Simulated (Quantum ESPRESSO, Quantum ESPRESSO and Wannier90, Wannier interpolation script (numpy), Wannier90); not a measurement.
## Spin Hall response of 2H PtTe2 monolayer

Aim: the intrinsic spin Hall conductivity of 2H PtTe2 monolayer and its change with filling.

Calculated with Quantum ESPRESSO and Wannier90; PBE, plane waves, spinors with spin–orbit coupling; Wannier interpolation.

This is a report of a sequence of runs, with most program output left out.

### 1. Set-up

The cell holds 3 atoms: 1 Pt and 2 Te. Cell: a = 3.491 Å, b = 3.491 Å, c = 16.550 Å, α = 90.0°, β = 90.0°, γ = 120.0°. own sheet built from covalent radii, 13 A of vacuum; start for a relaxation. Vacuum lies along c.

 

### 2. Coarse relaxation

The built sheet is only a guess, so atoms and in-plane cell are relaxed first, cheaply: no spin–orbit coupling and a coarse mesh. The height of the cell is held.

relax.in reads:

```
&control
  calculation = 'vc-relax', prefix = 'w', outdir = './tmp', pseudo_dir = './pseudo', forc_conv_thr = 2e-03, etot_conv_thr = 1e-5, nstep = 45
/
&system
  ibrav = 0, nat = 3, ntyp = 2
  ecutwfc = 76
  occupations = 'smearing', smearing = 'fd', degauss = 0.003675
/
&electrons
  conv_thr = 1e-09, mixing_beta = 0.4, electron_maxstep = 100
/
&ions
/
&cell
  cell_dofree = '2Dxy', press_conv_thr = 2.0
/
CELL_PARAMETERS angstrom
 3.4907600000 0.0000000000 0.0000000000
 -1.7453800000 3.0230870000 0.0000000000
 0.0000000000 0.0000000000 16.5500000000
ATOMIC_SPECIES
 Pt 1.0 Pt.upf
 Te 1.0 Te.upf
ATOMIC_POSITIONS crystal
 Pt 0.0000000000 0.0000000000 0.5000000000
 Te 0.3333333300 0.6666666700 0.6072145300
 Te 0.3333333300 0.6666666700 0.3927854700
K_POINTS automatic
 5 5 1 0 0 0
```

The run is started by

```
OMP_NUM_THREADS=1 mpirun -n 4 pw.x -nk 4 -in relax.in > relax.out
```

It took 2.2 min on 4 MPI ranks of Arm Neoverse V2, shared host.

Over 11 geometries the lattice constant goes from 3.491 to 3.763 Å and the thickness between the outer atoms from 3.55 to 3.31 Å; the total force ends at 0.0021 eV/Å.

### 3. Relaxation

A finer mesh and a tighter force limit finish the relaxation; a new start also renews the basis for the changed cell.

relax.in reads:

```
&control
  calculation = 'vc-relax', prefix = 'w', outdir = './tmp', pseudo_dir = './pseudo', forc_conv_thr = 4e-04, etot_conv_thr = 1e-5, nstep = 45
/
&system
  ibrav = 0, nat = 3, ntyp = 2
  ecutwfc = 76
  occupations = 'smearing', smearing = 'fd', degauss = 0.003675
/
&electrons
  conv_thr = 1e-09, mixing_beta = 0.4, electron_maxstep = 100
/
&ions
/
&cell
  cell_dofree = '2Dxy', press_conv_thr = 0.5
/
CELL_PARAMETERS angstrom
 3.7631647655 0.0000000000 0.0000000000
 -1.8815823828 3.2589962856 0.0000000000
 0.0000000000 0.0000000000 16.5500000000
ATOMIC_SPECIES
 Pt 1.0 Pt.upf
 Te 1.0 Te.upf
ATOMIC_POSITIONS crystal
 Pt -0.0000000000 -0.0000000000 0.5000000000
 Te 0.3333333333 0.6666666667 0.5998709333
 Te 0.3333333333 0.6666666667 0.4001290667
K_POINTS automatic
 7 7 1 0 0 0
```

Wall time 2.6 min (4 MPI ranks).

Over 12 geometries the lattice constant goes from 3.763 to 3.885 Å and the thickness between the outer atoms from 3.31 to 3.12 Å; the total force ends at 0.0063 eV/Å.

### 4. The state with spin–orbit coupling

Without spin–orbit coupling the spin Hall conductivity of a non-magnetic crystal vanishes, so the run uses two-component states. It also sets the energy scale for the windows of the Wannier step.

scf.in reads:

```
&control
  calculation = 'scf', prefix = 'w', outdir = './tmp', pseudo_dir = './pseudo'
/
&system
  ibrav = 0, nat = 3, ntyp = 2
  ecutwfc = 71
  occupations = 'smearing', smearing = 'fd', degauss = 0.003675
  nbnd = 59
  noncolin = .true., lspinorb = .true.
/
&electrons
  conv_thr = 1e-09, mixing_beta = 0.4, mixing_mode = 'plain', electron_maxstep = 100
/
CELL_PARAMETERS angstrom
 3.88513987 0.00000000 0.00000000
 -1.94256993 3.36462982 0.00000000
 0.00000000 0.00000000 16.55000000
ATOMIC_SPECIES
 Pt 1.0 Pt.upf
 Te 1.0 Te.upf
ATOMIC_POSITIONS crystal
 Pt -0.00000000 -0.00000000 0.50000000
 Te 0.33333333 0.66666667 0.59434062
 Te 0.33333333 0.66666667 0.40565938
K_POINTS automatic
 6 6 1 0 0 0
```

The run is started by

```
OMP_NUM_THREADS=1 mpirun -n 4 pw.x -nk 4 -in scf.in > scf.out
```

Run time: 62 s. Hardware: 4 MPI ranks.

This step gave:

```yaml
fermi_energy: 2.056 eV
```

The run, held to time reversal, converged; its Fermi energy lies at 2.06 eV on this program's zero.

### 5. Reference path

A path that lies mostly off the mesh serves as the test of the interpolation.

bands.in reads:

```
&control
  calculation = 'bands', prefix = 'w', outdir = './tmp', pseudo_dir = './pseudo', verbosity = 'low'
/
&system
  ibrav = 0, nat = 3, ntyp = 2
  ecutwfc = 71
  occupations = 'smearing', smearing = 'fd', degauss = 0.003675
  nbnd = 59
  noncolin = .true., lspinorb = .true.
/
&electrons
  conv_thr = 1e-09, mixing_beta = 0.4, mixing_mode = 'plain', electron_maxstep = 100, diago_full_acc = .true.
/
CELL_PARAMETERS angstrom
 3.88513987 0.00000000 0.00000000
 -1.94256993 3.36462982 0.00000000
 0.00000000 0.00000000 16.55000000
ATOMIC_SPECIES
 Pt 1.0 Pt.upf
 Te 1.0 Te.upf
ATOMIC_POSITIONS crystal
 Pt -0.00000000 -0.00000000 0.50000000
 Te 0.33333333 0.66666667 0.59434062
 Te 0.33333333 0.66666667 0.40565938
K_POINTS crystal_b
4
 0.00000000 0.00000000 0.00000000 10
 0.50000000 -0.00000000 0.00000000 10
 0.33333333 0.33333333 0.00000000 10
 0.00000000 0.00000000 0.00000000 10
```

The run is started by

```
OMP_NUM_THREADS=1 mpirun -n 4 pw.x -nk 4 -in bands.in > bands.out
```

The job ended after 3.2 min (4 MPI ranks).

### 6. States on the Wannier mesh

This interface needs every point of a uniform mesh, without symmetry, and many empty states for the outer window.

nscf.in reads:

```
&control
  calculation = 'nscf', prefix = 'w', outdir = './tmp', pseudo_dir = './pseudo', verbosity = 'low'
/
&system
  ibrav = 0, nat = 3, ntyp = 2
  ecutwfc = 71
  occupations = 'smearing', smearing = 'fd', degauss = 0.003675
  nbnd = 122
  noncolin = .true., lspinorb = .true.
  nosym = .true., noinv = .true.
/
&electrons
  conv_thr = 1e-09, mixing_beta = 0.4, mixing_mode = 'plain', electron_maxstep = 100, diago_full_acc = .true.
/
CELL_PARAMETERS angstrom
 3.88513987 0.00000000 0.00000000
 -1.94256993 3.36462982 0.00000000
 0.00000000 0.00000000 16.55000000
ATOMIC_SPECIES
 Pt 1.0 Pt.upf
 Te 1.0 Te.upf
ATOMIC_POSITIONS crystal
 Pt -0.00000000 -0.00000000 0.50000000
 Te 0.33333333 0.66666667 0.59434062
 Te 0.33333333 0.66666667 0.40565938
K_POINTS crystal
16
 0.0000000000 0.0000000000 0.0000000000 0.06250000
 0.0000000000 0.2500000000 0.0000000000 0.06250000
 0.0000000000 0.5000000000 0.0000000000 0.06250000
 ... (the rest of the uniform mesh)
```

The run is started by

```
OMP_NUM_THREADS=1 mpirun -n 4 pw.x -nk 4 -in nscf.in > nscf.out
```

The job ended after 4.9 min (4 MPI ranks; 20 min of CPU time).

### 7. The interface to Wannier90

Overlaps between neighbouring points give spreads and the position operator; the spin matrices serve the spin current.

pw2wan.in reads:

```
&inputpp
  outdir = './tmp', prefix = 'w', seedname = 'w'
  write_mmn = .true., write_amn = .true., write_spn = .true., spn_formatted = .true.
/
```

The run is started by

```
OMP_NUM_THREADS=1 mpirun -n 4 pw2wannier90.x -in pw2wan.in > pw2wannier90.out
```

Run time: 34 s. Hardware: 4 MPI ranks; 2.3 min of CPU time.

### 8. Wannier90

The subspace is chosen for smoothness across the zone with the frozen states kept; with no localisation steps the functions are the projections of the trial orbitals on that subspace.

w.win reads:

```
num_wann = 28
num_bands = 94
exclude_bands = 1-28
dis_win_max = 18.52
dis_froz_max = 4.0
dis_num_iter = 40
dis_conv_tol = 1e-7
dis_mix_ratio = 0.8
num_iter = 0
conv_tol = 1e-6
conv_window = 4
num_print_cycles = 50
guiding_centres = true
spinors = true
spn_formatted = true
write_u_matrices = true
begin projections
f=-0.000000,-0.000000,0.500000:s;d
f=0.333333,0.666667,0.594341:s;p
f=0.333333,0.666667,0.405659:s;p
end projections
begin unit_cell_cart
ang
 3.88513987 0.00000000 0.00000000
 -1.94256993 3.36462982 0.00000000
 0.00000000 0.00000000 16.55000000
end unit_cell_cart
begin atoms_frac
Pt -0.00000000 -0.00000000 0.50000000
Te 0.33333333 0.66666667 0.59434062
Te 0.33333333 0.66666667 0.40565938
end atoms_frac
mp_grid = 4 4 1
begin kpoints
 0.0000000000 0.0000000000 0.0000000000
 0.0000000000 0.2500000000 0.0000000000
 0.0000000000 0.5000000000 0.0000000000
 ... (the rest of the uniform mesh)
end kpoints
```

The run is started by

```
OMP_NUM_THREADS=1 mpirun -n 4 wannier90.x w > wannier90.out
```

Wannier90's subspace iteration was stopped at its cap, which is common practice; the check of the interpolation is the first test of the model.

This step gave:

```yaml
gauge_invariant_spread: 36.77 Å²
diagonal_spread: 0.02504 Å²
off_diagonal_spread: 13.29 Å²
total_spread: 50.08 Å²
```

### 9. Check of the interpolation

Before any sum the model is held against the path.

w.win reads:

```
(the same file with)
geninterp = true
```

The run is started by

```
OMP_NUM_THREADS=1 postw90.x w > geninterp.out
```

Wannier model against the run's bands. Electronic bands along the path, in eV, zero at the Fermi level; # counts the bands kept:

```csv
point,#15,#16,#17,#18,#19,#20,#21,#22
Γ,0.56,0.56,0.81,0.81,1.05,1.05,1.36,1.36
halfway,-0.99,-0.99,-0.41,-0.41,0.18,0.18,1.18,1.18
M,-2.25,-2.25,-1.59,-1.59,1.21,1.21,1.34,1.34
halfway,-2.52,-2.43,-1.60,-1.11,0.55,0.55,1.26,1.36
K,-2.77,-2.73,-1.54,-0.87,-0.09,-0.03,1.28,1.44
halfway,-1.38,-1.10,-0.93,-0.76,-0.03,0.20,1.06,1.14
Γ,0.56,0.56,0.81,0.81,1.05,1.05,1.36,1.36
```

The same for DFT:

```csv
point,#15,#16,#17,#18,#19,#20,#21,#22
Γ,0.56,0.56,0.81,0.81,1.05,1.05,1.36,1.36
M,-2.25,-2.25,-1.59,-1.59,1.21,1.21,1.34,1.34
K,-2.77,-2.74,-1.53,-0.88,0.00,0.05,1.30,1.47
Γ,0.56,0.56,0.81,0.81,1.05,1.05,1.36,1.36
```

This step gave:

* miss along the path near the Fermi energy, r.m.s.: 0.0316 eV
* miss along the path near the Fermi energy, largest: 0.122 eV

### 10. Interpolation on dense meshes

The spin Berry curvature peaks sharply where spin–orbit coupling splits states near the Fermi energy, so the sum is repeated on finer meshes, and a temperature smooths the occupation step.

A script takes Wannier90's subspace and gauge as they are, with no iterations of its own, and reads the exact spin matrices. Pairs of states closer than 0.02 eV are damped in the spin and orbital sums (the key broadening serves the optics alone). Meshes are rounded to multiples of the Wannier mesh, and the results are averaged over the point group, which imposes its zeros and equalities. The cell holds 16.6 Å along the normal, vacuum included. Logs give S/cm of that cell; tables and results give the sheet's conductance, and components with a current or field along the normal have no meaning.

berry.in reads:

```
seed = w
model = wannier90
reduce_mesh = true
fermi_energy = 2.05605
temperature = 300
threads = 4
electrons = 22
meshes = 48 48 1  104 104 1  156 156 1
outer_window = -11.63 18.52
frozen_window = -11.63 4.0
broadening = 0.1
plane = -0.5 -0.5 -0.0  1 0 0  0 1 0
plane_points = 61
node_window = 0.2
node_mesh = 14
filled_bands = 22
```

The run is started by

```
python berry.py berry.in
```

The job ended after 5.3 s (4 threads; peak memory 0.15 GiB; 11 s of CPU time).

Counting electrons on the dense mesh moves the Fermi energy by +115 meV from the typed one; the mesh and smearing of the self-consistent run and the miss of the model all enter. All sums of the script use the moved value.

The model follows the run's bands within 1.5 eV of the Fermi energy to 32 meV r.m.s. and 122 meV at worst, inside the 50 and 400 meV that were set as limits.

On the meshes from coarse to fine the spin Hall component z:xy at 300 K reads -0.062, -0.038 and -0.039 (hbar/e) e²/h. The value is small, and the last step changes it by about 8.5e-4.

Table of hybrid Wannier centre by k along the second vector; 7 of 22 lines; values in fraction of the first vector:

```csv
k along the second vector,1,2,3,4,5,6,7
0.000,0.009,0.009,0.036,0.036,0.077,0.077,0.241
0.050,0.025,0.035,0.037,0.075,0.081,0.199,0.252
0.100,0.019,0.032,0.052,0.085,0.091,0.119,0.211
0.150,0.009,0.022,0.06,0.083,0.11,0.114,0.187
0.200,0.001,0.008,0.014,0.064,0.073,0.137,0.141
0.250,0.001,0.005,0.009,0.069,0.069,0.167,0.175
0.300,0.001,0.001,0.006,0.007,0.07,0.072,0.191
0.350,0,0.001,0.006,0.007,0.071,0.073,0.21
0.400,0,0,0.007,0.007,0.072,0.074,0.221
0.450,0,0.007,0.007,0.073,0.074,0.227,0.227
0.500,0.007,0.007,0.073,0.073,0.229,0.229,0.237
0.550,0,0.007,0.007,0.073,0.074,0.227,0.227
0.600,0,0,0.007,0.007,0.072,0.074,0.221
0.650,0,0.001,0.006,0.007,0.071,0.073,0.21
0.700,0.001,0.001,0.006,0.007,0.07,0.072,0.191
0.750,0.001,0.005,0.009,0.069,0.069,0.167,0.175
0.800,0.001,0.008,0.014,0.064,0.073,0.137,0.141
0.850,0.009,0.022,0.06,0.083,0.11,0.114,0.187
0.900,0.019,0.032,0.052,0.085,0.091,0.119,0.211
0.950,0.025,0.035,0.037,0.075,0.081,0.199,0.252
1.000,0.009,0.009,0.036,0.036,0.077,0.077,0.241
```

The flow of the hybrid Wannier centres of the lowest 22 bands gives Z₂ = 1; the Fermi energy cuts bands, so no quantised response follows.

T = 300 K, mesh [156, 156, 1]. Spin Hall conductivity, z:xy against shift of the Fermi energy, zero at the neutral filling:

```csv
shift of the Fermi energy (eV),"spin Hall conductivity, z:xy ((hbar/e) e²/h)"
-1.50,0.354
-1.40,0.25
-1.30,0.126
-1.20,-0.019
-1.10,-0.158
-1.00,-0.253
-0.90,-0.202
-0.80,-0.05
-0.65,0.084
-0.55,0.12
-0.45,0.157
-0.35,0.206
-0.25,0.199
-0.15,0.101
-0.05,-0.013
0.00,-0.039
0.05,-0.022
0.15,0.109
0.25,0.672
0.35,1.38
0.45,1.66
0.55,1.80
0.65,1.85
0.80,1.88
0.90,2.06
1.00,2.24
1.10,2.20
1.20,0.51
1.30,-0.037
1.40,-0.041
1.50,-0.041
```

Sign(Ω) log10(1 + |Ω|/Å²), Ω along z of the filled states over k along [1.0, 0.0, 0.0] and k along [0.0, 1.0, 0.0].

Ten even steps from '0' (-0.92) to '9' (0.92), each cell a mean:
```
456678888877665433221111122334
345667788877665433221111112223
234556676676655433221110011222
223445544444455443221110001112
122345434544534543221111000111
111346657988985665421111111111
111355313654454313543111111111
212356401745455530365321122222
222345411925333456124543222222
333346401937544565720464333333
444445543736554555463365444444
555555436635444544362654455555
666666535972434554260895356666
777777654578345666470885456777
777778876436964445452895346787
888888888654686545543686446888
888888888875433410110243356888
888999888877654564554565456778
788899988877655445555554455677
777889988877665443323323344567
677788888877665433221112233456
566778888877665433221111123345
```
Columns: k along [1.0, 0.0, 0.0] from -0.5 to 0.5; rows upwards: k along [0.0, 1.0, 0.0] from -0.5 to 0.5.

### 11. Outcome

```json
{
  "spin Hall conductivity z:xy (spin:current,field) at 300 K": "-0.039 (hbar/e) e²/h",
  "Wannier functions": "28, miss along the path 32 meV r.m.s. near the Fermi energy",
  "Z₂ index of the sheet": "1"
}
```

**Reading.** The spin Hall conductivity z:xy is -0.039 (hbar/e) e²/h. The flow of the hybrid Wannier centres of the lowest 22 bands gives Z₂ = 1; the Fermi energy cuts bands, so no quantised response follows. Semilocal functionals can invert narrow gaps falsely. The curvature on the map reaches about 127 Å². Only the intrinsic part is computed; wherever there are carriers, scattering adds side-jump and skew parts of either sign.

[Logs and program files are shortened in this print: banners, set-up blocks, solver, clock and traceback lines can be left out without a mark of their own.]

[Logs are printed without paths, hosts, clocks, repeated set-up lines and the standing remarks that a program may print on its own settings, such as how far it seeks lower states.]

[Hosts, paths, dates, database ids (printed as entryN), source tags and the programs' standing remarks are cut or masked in the printed files.]

[Where a cell is said to come from a database of computed structures, the database is the Materials Project.]

[Lattice constants of own cells that a recipe calls measured were typed without a cited source.]

[This study's Quantum ESPRESSO runs used version 7.5.]
